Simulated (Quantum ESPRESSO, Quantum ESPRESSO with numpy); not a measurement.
# AlGaAs2 ([001] superlattice of 1 + 1 monolayers, cell built by hand): band edges, effective masses and transport

Wanted: the gap, valleys, effective masses and constant-relaxation-time transport of AlGaAs2 ([001] superlattice of 1 + 1 monolayers, cell built by hand).

Method: DFT PBEsol, scalar-relativistic, plane waves, GBRV ultrasoft pseudopotentials, in Quantum ESPRESSO 7.5.

Most raw output is cut from this account.

The structure was built from a prototype and need not be the compound's stable phase.

**1. The structure**

It takes space group P-4m2 (No. 115, tetragonal). Conventional cell: a = 4.000 Å, b = 4.000 Å, c = 5.657 Å, α = 90.00°, β = 90.00°, γ = 90.00°. Ga has 4 As at 2.45 Å nearest. As has 2 Al at 2.45 Å and 2 Ga at 2.45 Å nearest. Nearest to Al lie 4 As at 2.45 Å. Farther neighbours are not listed.

**2. A first look on a coarse mesh**

A coarse mesh with broad smearing shows cheaply whether there is a gap and how far the cell is from rest. The later settings follow from it.

File probe.in:

```
 &control
    calculation='scf',
    prefix='x',
    outdir='./tmp',
    pseudo_dir='./pseudo',
    tprnfor=.true.,
    tstress=.true.,
    verbosity='high',
 /
 &system
    ibrav=0,
    nat=4,
    ntyp=3,
    ecutwfc=45.0,
    ecutrho=270.0,
    occupations='smearing',
    smearing='gaussian',
    degauss=0.01,
 /
 &electrons
    conv_thr=1.0d-07,
    mixing_beta=0.7,
    electron_maxstep=100,
 /
ATOMIC_SPECIES
 Ga     69.7230  Ga.upf
 As     74.9216  As.upf
 Al     26.9815  Al.upf
CELL_PARAMETERS angstrom
     4.000103000    0.000000000    0.000000000
     0.000000000    4.000103000    0.000000000
     0.000000000    0.000000000    5.657000000
ATOMIC_POSITIONS crystal
 Ga     0.000000000   0.000000000   0.000000000
 As     0.000000000   0.500000000   0.250000000
 Al     0.500000000   0.500000000   0.500000000
 As     0.500000000   0.000000000   0.750000000
K_POINTS automatic
 4 4 4 0 0 0
```

On the command line:

```
> OMP_NUM_THREADS=1 mpirun -n 4 pw.x -nk 4 -in probe.in > probe.out
```

Wall time 14 s (4 MPI ranks of Arm Neoverse N1, shared host); peak memory 0.11 GiB; 56 s of CPU time.

A gap read on the k-mesh alone can miss the band edges.

This step gave:

- free energy: -6826.2853 eV
- energy per atom: -1706.5713 eV
- volume per atom: 22.63 Å³
- pressure: 0.621 GPa
- gap on the ground-state mesh: 1.016 eV

The cell starts near rest (0.6 GPa), and the mesh shows a gap of 1.02 eV.

**3. Relaxation**

Gaps and masses hang on the geometry, which is therefore relaxed at this level first.

File relax.in:

```
 &control
    calculation='vc-relax',
    prefix='x',
    outdir='./tmp',
    pseudo_dir='./pseudo',
    tprnfor=.true.,
    tstress=.true.,
    forc_conv_thr=2.0d-05,
    etot_conv_thr=1.0d-07,
    nstep=40,
 /
 &system
    ibrav=0,
    nat=4,
    ntyp=3,
    ecutwfc=45.0,
    ecutrho=270.0,
    occupations='fixed',
    nbnd=18,
 /
 &electrons
    conv_thr=1.0d-11,
    mixing_beta=0.7,
    electron_maxstep=100,
 /
 &ions
 /
 &cell
    press_conv_thr=0.1,
 /
ATOMIC_SPECIES
 Ga     69.7230  Ga.upf
 As     74.9216  As.upf
 Al     26.9815  Al.upf
CELL_PARAMETERS angstrom
     4.000103000    0.000000000    0.000000000
     0.000000000    4.000103000    0.000000000
     0.000000000    0.000000000    5.657000000
ATOMIC_POSITIONS crystal
 Ga     0.000000000   0.000000000   0.000000000
 As     0.000000000   0.500000000   0.250000000
 Al     0.500000000   0.500000000   0.500000000
 As     0.500000000   0.000000000   0.750000000
K_POINTS automatic
 6 6 4 0 0 0
```

On the command line:

```
> OMP_NUM_THREADS=1 mpirun -n 4 pw.x -nk 4 -in relax.in > relax.out
```

Run time: 2.6 min. Hardware: 4 MPI ranks; peak memory 0.12 GiB; 11 min of CPU time.

Step by step:

```csv
step,energy less that of the first step (eV),largest force (eV/Å),volume (Å³)
1,0.0000,0.0248,90.52
2,-0.0005,0.0189,90.72
3,-0.0008,0.0115,90.94
4,-0.0009,0.0042,91.11
5,-0.0009,0.0024,91.11
6,-0.0010,0.0012,91.11
7,-0.0010,0.0001,91.10
8,-0.0010,0.0015,91.09
9,-0.0010,0.0023,91.07
10,-0.0010,0.0017,91.07
11,-0.0010,0.0012,91.07
```

```csv
"conventional cell, symmetrised",before,after,change
a (Å),4.000,4.013,+0.3 %
b (Å),4.000,4.013,+0.3 %
c (Å),5.657,5.654,-0.0 %
volume (Å³/atom),22.63,22.77,+0.6 %
```

The relaxed structure:

```cif
data_structure
_symmetry_space_group_name_H-M 'P 1'
_symmetry_Int_Tables_number 1
_cell_length_a 4.0134
_cell_length_b 4.0134
_cell_length_c 5.6542
_cell_angle_alpha 90.000
_cell_angle_beta 90.000
_cell_angle_gamma 90.000
_cell_volume 91.07
loop_
_atom_site_label
_atom_site_type_symbol
_atom_site_fract_x
_atom_site_fract_y
_atom_site_fract_z
_atom_site_occupancy
Ga1 Ga 0.00000 0.00000 0.00000 1
As2 As 0.00000 0.50000 0.25042 1
Al3 Al 0.50000 0.50000 0.50000 1
As4 As 0.50000 0.00000 0.74958 1
```

Numbers from this step:

| Property | Result |
| --- | --- |
| free energy | -6826.3793 eV |
| energy per atom | -1706.5948 eV |
| volume per atom | 22.77 Å³ |
| pressure | 3.33e-4 GPa |
| gap on the ground-state mesh | 1.005 eV |

The relaxation ends with a largest force of 0.0012 eV/Å.

**4. Ground state**

The self-consistent density of the unstrained cell, on which its band runs build.

File scf.in:

```
 &control
    calculation='scf',
    prefix='x',
    outdir='./tmp',
    pseudo_dir='./pseudo',
    tprnfor=.true.,
    tstress=.true.,
 /
 &system
    ibrav=0,
    nat=4,
    ntyp=3,
    ecutwfc=45.0,
    ecutrho=270.0,
    occupations='fixed',
    nbnd=18,
 /
 &electrons
    conv_thr=1.0d-12,
    mixing_beta=0.7,
    electron_maxstep=100,
 /
ATOMIC_SPECIES
 Ga     69.7230  Ga.upf
 As     74.9216  As.upf
 Al     26.9815  Al.upf
CELL_PARAMETERS angstrom
     4.013382816    0.000000000    0.000000000
     0.000000000    4.013382816    0.000000000
     0.000000000    0.000000000    5.654219999
ATOMIC_POSITIONS crystal
 Ga     0.000000000   0.000000000   0.000000000
 As     0.000000000   0.500000000   0.250420608
 Al     0.500000000   0.500000000   0.500000000
 As     0.500000000   0.000000000   0.749579392
K_POINTS automatic
 6 6 4 0 0 0
```

On the command line:

```
> OMP_NUM_THREADS=1 mpirun -n 4 pw.x -nk 4 -in scf.in > scf.out
```

Wall time 27 s (4 MPI ranks); peak memory 0.11 GiB.

This step gave:

```yaml
free_energy: -6826.3800 eV
energy_per_atom: -1706.5950 eV
pressure: 0.004667 GPa
```

At this level the gap is 1.01 eV on the k-mesh of the self-consistent run, which can miss the band edges.

**5. Bands over the whole zone**

Transport needs the bands over the whole zone. They are solved at fixed density on 14×14×10 points, with empty bands.

nscf.in, as its differences from scf.in of step 4:

```diff
@@ -1,3 +1,4 @@
  &control
-    calculation='scf',
+  verbosity = 'high'
+    calculation='nscf',
     prefix='x',
@@ -5,6 +6,5 @@
     pseudo_dir='./pseudo',
-    tprnfor=.true.,
-    tstress=.true.,
  /
  &system
+  nbnd = 26
     ibrav=0,
@@ -15,5 +15,6 @@
     occupations='fixed',
-    nbnd=18,
  /
  &electrons
+  diago_full_acc = .true.
+  diago_thr_init = 1.0d-9
     conv_thr=1.0d-12,
@@ -36,2 +37,2 @@
 K_POINTS automatic
- 6 6 4 0 0 0
+ 14 14 10 0 0 0
```

On the command line:

```
> OMP_NUM_THREADS=1 mpirun -n 4 pw.x -nk 4 -in nscf.in > nscf.out
```

Elapsed: 2.8 min, on 4 MPI ranks; peak memory 0.09 GiB; 8.6 min of CPU time.

This step gave:

```yaml
gap_on_the_band_mesh: 1.005 eV
```

**6. Bands along a path**

The levels are followed along a path through the zone.

A path through the symmetry points, for the eye.

bands.in, as its differences from nscf.in of step 5:

```diff
@@ -2,3 +2,3 @@
   verbosity = 'high'
-    calculation='nscf',
+    calculation='bands',
     prefix='x',
@@ -36,3 +36,12 @@
  As     0.500000000   0.000000000   0.749579392
-K_POINTS automatic
- 14 14 10 0 0 0
+K_POINTS crystal
+ 75
+   0.000000000  0.000000000  0.000000000 1
+   0.000000000  0.062500000  0.000000000 1
+   0.000000000  0.125000000  0.000000000 1
+   0.000000000  0.187500000  0.000000000 1
+   0.000000000  0.250000000  0.000000000 1
+   0.000000000  0.312500000  0.000000000 1
+   0.000000000  0.375000000  0.000000000 1
+   0.000000000  0.437500000  0.000000000 1
+      [... 67 more points cut here ...]
```

On the command line:

```
> OMP_NUM_THREADS=1 mpirun -n 4 pw.x -nk 4 -in bands.in > bands.out
```

The job ended after 47 s (4 MPI ranks; peak memory 0.09 GiB).

Electronic bands along the path, in eV, zero at the Fermi or highest occupied level of the dense run; v1 is the highest filled band, c1 the lowest empty one:

```csv
point,v4,v3,v2,v1,c1,c2,c3,c4
Γ,-2.44,-0.03,0.00,0.00,1.00,1.40,2.05,3.96
halfway,-2.75,-2.04,-1.21,-0.23,1.96,2.81,4.15,4.40
X,-3.12,-3.12,-1.09,-1.05,2.85,3.11,5.56,5.67
halfway,-2.80,-2.79,-2.28,-2.24,2.54,2.70,3.08,3.75
M,-2.42,-2.42,-2.42,-2.40,1.35,1.35,1.44,2.37
halfway,-3.36,-3.10,-1.51,-1.50,2.19,3.35,4.40,5.20
Γ,-2.44,-0.03,0.00,0.00,1.00,1.40,2.05,3.96
halfway,-2.20,-1.65,-0.58,-0.58,1.44,2.33,2.94,3.29
Z,-1.62,-1.62,-1.42,-1.42,1.96,2.36,3.43,3.50
halfway,-1.59,-1.47,-1.36,-1.20,2.23,2.88,4.21,4.46
R,-1.03,-1.00,-0.95,-0.92,1.01,1.96,4.45,4.46
halfway,-3.07,-2.88,-1.73,-1.73,3.02,3.67,4.06,4.15
A,-3.45,-3.28,-3.10,-3.10,4.42,4.42,4.81,5.40
halfway,-3.17,-3.09,-1.08,-1.00,2.74,3.25,5.51,5.64
Z,-1.62,-1.62,-1.42,-1.42,1.96,2.36,3.43,3.50
jump to X,-3.12,-3.12,-1.09,-1.05,2.85,3.11,5.56,5.67
halfway,-2.13,-2.04,-1.06,-1.00,2.17,2.80,4.44,4.61
R,-1.03,-1.00,-0.95,-0.92,1.01,1.96,4.45,4.46
jump to M,-2.42,-2.42,-2.42,-2.40,1.35,1.35,1.44,2.37
halfway,-2.99,-2.86,-2.80,-2.80,2.45,2.45,2.65,3.41
A,-3.45,-3.28,-3.10,-3.10,4.42,4.42,4.81,5.40
```

On this path the gap is direct, 1.00 eV, with the valence top at Γ and the conduction bottom at Γ.

**7. Effective masses**

Central differences along 13 directions give the curvature at each extremum. Two step lengths are used, which the caption names.

Edit bands.in of step 6 so:

```diff
@@ -37,11 +37,11 @@
 K_POINTS crystal
- 75
+ 212
    0.000000000  0.000000000  0.000000000 1
-   0.000000000  0.062500000  0.000000000 1
-   0.000000000  0.125000000  0.000000000 1
-   0.000000000  0.187500000  0.000000000 1
-   0.000000000  0.250000000  0.000000000 1
-   0.000000000  0.312500000  0.000000000 1
-   0.000000000  0.375000000  0.000000000 1
-   0.000000000  0.437500000  0.000000000 1
-      [... 67 more points cut here ...]
+   0.005109998  0.000000000  0.000000000 1
+   0.000000000  0.005109998  0.000000000 1
+   0.000000000  0.000000000  0.007199176 1
+   0.003613314  0.003613314  0.000000000 1
+   0.003613314 -0.003613314  0.000000000 1
+   0.003613314  0.000000000  0.005090587 1
+   0.003613314  0.000000000 -0.005090587 1
+      [... 204 more points cut here ...]
```

Elapsed: 2.1 min, on 4 MPI ranks; peak memory 0.09 GiB; 8.4 min of CPU time.

This step gave:

```yaml
gap: 1.005 eV
least_direct_gap_at_the_extrema: 1.005 eV
```

Principal masses from central differences at 0.008 and 0.03 1/Å; none where several bands meet, where no mass tensor could be fitted or where the gap at the point is too small for a parabola; 0.04 and 0.08 1/Å away from Γ, extrapolated to zero step, since the plane-wave count jumps with k. Band extrema:

```csv
band,point,k1,k2,k3,valleys in the zone,degeneracy,E - E_VBM (eV),direct gap there (eV),m1 (m_e),m2 (m_e),m3 (m_e),DOS mass of one valley (m_e),conductivity mass (m_e),non-parabolicity (1/eV)
conduction,Γ,0,0,0,1,1,1.005,1.005,0.068,0.068,0.106,0.0788,0.0772,1.5
conduction,R,0,-0.5,-0.5,2,1,1.012,1.933,0.0968,0.138,0.281,0.155,0.142,0.56
conduction,M,-0.5,-0.5,0,1,2,1.351,3.75,-,-,-,-,-,-
valence,Γ,0,0,0,1,2,0,1.005,-,-,-,-,-,-
```

Cartesian directions of the cell. Directional masses, by row:

```csv
band,point,branch from the edge,offset from the edge (eV),m along 100 (m_e),m along 010 (m_e),m along 001 (m_e),m along 110 (m_e),m along 101 (m_e),m along 011 (m_e),m along 111 (m_e)
conduction,Γ,1,0,0.068,0.068,0.106,0.068,0.0828,0.0828,0.0772
conduction,R,1,0,0.0969,0.28,0.138,0.144,0.114,0.185,0.142
conduction,M,1,0,-,-,0.231,-,0.564,0.564,8.84
conduction,M,2,0,0.378,0.378,0.231,0.232,0.287,0.287,0.236
conduction,M,3,0.0854,0.169,0.169,0.202,0.173,0.174,0.174,0.173
valence,Γ,1,0,3.23,3.23,0.403,0.404,0.719,0.719,0.403
valence,Γ,2,0,0.0574,0.0574,0.403,0.0655,0.106,0.106,0.0953
valence,Γ,3,0.0296,0.455,0.455,0.0728,0.455,0.117,0.117,0.153
```

Band alignment, in eV, zero at the valence-band maximum:

```csv
,energy (eV)
conduction Γ,1.00
conduction R,1.01
conduction M,1.35
conduction M,1.35
conduction M,1.44
valence Γ,0.00
valence Γ,0.00
valence Γ,-0.03
```

The refined gap is 1.005 eV, within a few meV of the value on the ground-state mesh.

**8. Transport from the interpolated bands**

The bands are interpolated by star functions and summed on a fine mesh. With rigid bands and one relaxation time τ, the Seebeck coefficient is free of τ and the conductivities scale with it.

This step: DFT PBEsol, scalar-relativistic, plane waves, GBRV ultrasoft pseudopotentials (Quantum ESPRESSO with numpy post-processing).

Numbers from this step:

```yaml
hole_density_of_states_mass_at_300_k: 1.29 m_e, all valleys
electron_density_of_states_mass_at_300_k: 0.25 m_e, all valleys; rough where light
gap_used: 1.005 eV
```

(Continued in part 2 of 2.)

[Launcher and loader lines and one remark on files are left out of these logs.]

[Logs are printed without paths, hosts, clocks, repeated set-up lines and the standing remarks that a program may print on its own settings, such as how far it seeks lower states.]

[Hosts, paths, dates, database ids (printed as entryN), source tags and the programs' standing remarks are cut or masked in the printed files.]
